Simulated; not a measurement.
## KCaF3 (model cell, started as cubic perovskite with Ca in the octahedra): the cell at rest

Aim: bring KCaF3 (model cell, started as cubic perovskite with Ca in the octahedra) to small forces and stress, as phonons need.

Calculated with an electronic-structure code; DFT LDA, scalar-relativistic, plane waves, PAW.

This is a report of a sequence of runs, with most program output left out.

The structure was built from a prototype and need not be the compound's stable phase.

## (1) Starting point

Symmetry: Pm-3m, No. 221, cubic system. Conventional cell: a = 4.567 Å, b = 4.567 Å, c = 4.567 Å, α = 90.00°, β = 90.00°, γ = 90.00°. K has 12 F at 3.23 Å nearest. Ca has 6 F at 2.28 Å nearest. F has 2 Ca at 2.28 Å and 4 K at 3.23 Å nearest. Farther neighbours and most contacts between anions are not listed.

## (2) Probe on a coarse mesh

A quick single point on a coarse mesh tells whether the cell has a gap and how far it is from rest, which sets the k mesh and smearing that follow.

The input, input.yaml:

```yaml
crystal:
  lattice:
    - [4.5668, 0.0, 0.0]
    - [0.0, 4.5668, 0.0]
    - [0.0, 0.0, 4.5668]
  atoms:
    - { symbol: K, position: [0.0, 0.0, 0.0] }
    - { symbol: Ca, position: [0.5, 0.5, 0.5] }
    - { symbol: F, position: [0.5, 0.5, 0.0] }
    - { symbol: F, position: [0.5, 0.0, 0.5] }
    - { symbol: F, position: [0.0, 0.5, 0.5] }
kpoints:
  mp_grid: { grid: [4, 4, 4] }
hamiltonian:
  xc: lda
scf:
  occupations: { method: gaussian, width: 0.1 }
output:
  forces: true
  stress: true
  eigenvalues: true
```

Launch:

```
$ dft run input.yaml --threads 4 --pin off --max-ram 14336MiB --backend cpu --events-out ev --progress --plain --runs-dir out
```

Elapsed: 1 s, on 4 threads of Arm Neoverse V1, shared host; peak memory 0.32 GiB; 2.1 s of CPU time.

A gap read on the k-mesh alone can miss the band edges.

Numbers from this step:

```yaml
pressure: -7.073 GPa
gap_on_the_k_mesh: 5.574 eV
volume_per_atom: 19.05 Å³
direct_gap_on_mesh: 5.773 eV
```

The coarse mesh shows a gap of 5.57 eV and a pressure of -7.1 GPa.

## (3) Bringing the structure to rest, k-mesh 4×4×4

The cell and atoms are relaxed, since residual forces and stress would shift the frequencies.

Changes to input.yaml since step 2:

```diff
@@ -16,3 +16,3 @@
 scf:
-  occupations: { method: gaussian, width: 0.1 }
+  occupations: { method: gaussian, width: 0.02 }
 output:
@@ -21 +21,6 @@
   eigenvalues: true
+relax:
+  adjacent_minimum: "off"
+  f_tol: 0.005
+  max_steps: 80
+  cell: { stress_tol: 0.05 }
```

Run time: 3.3 s. Hardware: 4 threads; peak memory 0.36 GiB; 11 s of CPU time.

Step by step:

```csv
step,energy less that of the first step (eV),largest force component (eV/Å),pressure (GPa),volume (Å³)
1,0.0000,0.0000,-7.07,95.24
2,-0.3801,0.0000,-1.38,83.35
3,-0.3974,0.0000,0.39,80.91
4,-0.3960,0.0000,-0.01,81.44
5*,-0.3741,0.0000,-0.59,81.44
6,-0.3784,0.0000,0.02,80.68
7*,-0.3761,0.0000,-0.02,80.68
```

Relaxation steps marked * repeat the geometry before them on a plane-wave basis chosen anew for their cell, so energy and pressure can jump there.

The run keeps the 48 symmetry operations that it works with, so distortions that break them were not tested.

```csv
"conventional cell, symmetrised",before,after,change
a (Å),4.567,4.321,-5.4 %
b (Å),4.567,4.321,-5.4 %
c (Å),4.567,4.321,-5.4 %
volume (Å³/atom),19.05,16.14,-15.3 %
```

Numbers from this step:

```
pressure           : -0.02259 GPa
gap on the k-mesh  : 6.309 eV
volume per atom    : 16.14 Å³
direct gap on mesh : 6.413 eV
```

In this step the volume went from 19.05 to 16.14 Å³/atom.

## (4) Relaxation, k-mesh 6×6×6

The relaxation is repeated from its end, on the mesh and smearing that suit the cell and gap now reached.

input.yaml, the sections that differ from step 3:

```yaml
crystal:
  lattice:
    - [4.3211225532, 0.0, 0.0]
    - [0.0, 4.3211225532, 0.0]
    - [0.0, 0.0, 4.3211225532]
  atoms:
    - { symbol: K, position: [0.0, 0.0, 0.0] }
    - { symbol: Ca, position: [0.5, 0.5, 0.5] }
    - { symbol: F, position: [0.5, 0.5, 0.0] }
    - { symbol: F, position: [0.5, 0.0, 0.5] }
    - { symbol: F, position: [0.0, 0.5, 0.5] }
kpoints:
  mp_grid: { grid: [6, 6, 6] }
output:
  forces: true
  stress: true
  eigenvalues: true
  write_density: true
  write_potential: true
  elf: true
  volumetric_format: npy
# hamiltonian, scf, relax: as in step 3
```

Wall time 2.1 s (4 threads); peak memory 0.36 GiB.

Little changed from the start: no atom moved by 0.005 Å and no cell edge by 0.1 %.

This step gave:

| Item | Value |
| --- | --- |
| pressure | -0.02474 GPa |

Electrostatic potential energy in the ac plane at fractional y = 0.500, with atoms of Ca and F within 0.2 Å of it. With pseudopotentials it is smooth inside the atoms' cores, unlike the true potential.

Values in eV, 14 rows by 14 columns, each cell a mean:
```
  9   9   9  10   9 -13 -34 -39 -29  -1   9  10   9   9
  9   9   9   9   9   2 -14 -20  -9   7   9   9   9   9
 10  10   9   9   8   6   5   4   5   7   8   9   9  10
  9   9   9   8   5   1  -2  -4  -1   3   6   8   9   9
 -6   2   8   6   1 -10 -21 -25 -18  -5   3   7   7  -1
-34 -24   0   4  -6 -27 -45 -49 -41 -18  -1   5  -9 -29
-41 -35  -8   2 -10 -36 -50 -50 -49 -25  -4   4 -20 -39
-39 -29  -3   3  -7 -32 -48 -50 -45 -21  -2   5 -14 -34
-19  -8   6   5  -1 -17 -32 -36 -27 -10   1   6   2 -13
  8   9   9   7   4  -1  -7 -10  -6   1   5   8   9   9
 10  10   9   8   7   5   3   2   4   6   8   9   9  10
  9   9   9   9   9   6  -3  -8   0   8   9   9   9   9
  9   9   9  10   9  -8 -29 -35 -24   2   9  10   9   9
  9   9   9  10   8 -19 -39 -41 -34  -6   9  10   9   9
```
Columns run along a (4.3 Å; values clipped at the 3rd and 97th percentile), rows up along c (4.3 Å). Atoms in or near the plane, at fractional coordinates: Ca at (0.50, 0.50), F at (0.50, 0.00), F at (0.00, 0.50).

Valence density in the ac plane at fractional y = 0.500, with atoms of Ca and F within 0.2 Å of it. It is the smooth field of the valence electrons, not physical close to the nuclei.

Ten even steps from '_' (0 e/Å³) to '@' (12 e/Å³), each cell a mean:
```
__________..++##--__________
____________..::..__________
____________________________
____________________________
..__________......__________
++--______..--==::..____..--
@@++..____::==++==..____::##
##--______::====--..____..++
::..______..::::..________..
____________________________
____________________________
______________..____________
__________..--++--__________
__________::##@@++..________
```
Columns run along a (4.3 Å), rows up along c (4.3 Å). Atoms in or near the plane, at fractional coordinates: Ca at (0.50, 0.50), F at (0.50, 0.00), F at (0.00, 0.50).

ELF in the ac plane at fractional y = 0.500, with atoms of Ca and F within 0.2 Å of it. It is the smooth field of the valence electrons, not physical close to the nuclei.

Values, 14 rows by 14 columns, each cell a mean:
```
0.00 0.01 0.06 0.30 0.64 0.80 0.74 0.66 0.77 0.77 0.53 0.19 0.03 0.01
0.03 0.02 0.03 0.15 0.46 0.71 0.78 0.79 0.77 0.64 0.34 0.08 0.02 0.03
0.23 0.15 0.05 0.04 0.12 0.27 0.36 0.39 0.34 0.22 0.08 0.03 0.08 0.19
0.57 0.49 0.23 0.05 0.04 0.14 0.23 0.26 0.20 0.09 0.03 0.08 0.34 0.53
0.78 0.74 0.50 0.12 0.16 0.56 0.74 0.77 0.70 0.41 0.09 0.22 0.64 0.77
0.72 0.79 0.67 0.19 0.36 0.81 0.84 0.82 0.84 0.70 0.20 0.34 0.77 0.77
0.50 0.72 0.72 0.23 0.45 0.83 0.80 0.75 0.82 0.77 0.26 0.39 0.79 0.66
0.65 0.77 0.70 0.21 0.40 0.83 0.83 0.80 0.84 0.74 0.23 0.36 0.78 0.74
0.79 0.78 0.58 0.15 0.24 0.71 0.83 0.83 0.81 0.56 0.14 0.27 0.71 0.80
0.68 0.60 0.33 0.07 0.06 0.24 0.40 0.45 0.36 0.16 0.04 0.12 0.46 0.64
0.35 0.26 0.09 0.03 0.07 0.15 0.21 0.23 0.19 0.12 0.05 0.04 0.15 0.30
0.08 0.04 0.02 0.09 0.33 0.58 0.70 0.72 0.67 0.50 0.23 0.05 0.03 0.06
0.01 0.01 0.04 0.26 0.60 0.78 0.77 0.72 0.79 0.74 0.49 0.15 0.02 0.01
0.00 0.01 0.08 0.35 0.68 0.79 0.65 0.50 0.72 0.78 0.57 0.23 0.03 0.00
```
Columns run along a (4.3 Å), rows up along c (4.3 Å). Atoms in or near the plane, at fractional coordinates: Ca at (0.50, 0.50), F at (0.50, 0.00), F at (0.00, 0.50).

In this step the volume went from 16.14 to 16.14 Å³/atom.

## (5) Relaxing to small forces for the phonons

Phonons need a cell at rest on their own settings, so the relaxation is repeated with tight tolerances on forces and stress on the k mesh and occupations of the first response run.

input.yaml, the sections that differ from step 4:

```yaml
kpoints:
  mp_grid: { grid: [8, 8, 8] }
scf:
  occupations: { method: fixed }
output:
  forces: true
  stress: true
  eigenvalues: true
relax:
  adjacent_minimum: "off"
  f_tol: 0.001
  max_steps: 60
  cell: { stress_tol: 0.01 }
# crystal, hamiltonian: as in step 4
```

The job ended after 3 s (4 threads; peak memory 0.39 GiB).

Little changed from the start: no atom moved by 0.005 Å and no cell edge by 0.1 %.

Numbers from this step:

```yaml
pressure: -0.006237 GPa
gap_on_the_k_mesh: 6.311 eV
volume_per_atom: 16.13 Å³
direct_gap_on_mesh: 6.414 eV
```

The forces vanish by symmetry and the pressure is -0.006 GPa, within the tolerances set. The cell now holds 16.13 Å³/atom.

## (6) Results

```yaml
space_group_after_relaxation_within_0p01_a: Pm-3m
lattice_constant_a: 4.321 Å
lattice_constant_b: 4.321 Å
lattice_constant_c: 4.321 Å
volume_per_atom: 16.1 Å³
gap_on_the_k_mesh: 6.31 eV
```

The forces vanish by symmetry and the pressure is -0.006 GPa, within the tolerances set. The cell now holds 16.13 Å³/atom. The relaxation keeps the symmetry of its start, so it says nothing on stability against lower symmetry. The starting cell was built on a prototype and not taken from a measurement, so the phase need not exist.

[Logs are printed without paths, hosts, clocks, repeated set-up lines and the standing remarks that a program may print on its own settings, such as how far it seeks lower states.]

[Hosts, paths, dates, database ids (printed as entryN), source tags and the programs' standing remarks are cut or masked in the printed files.]
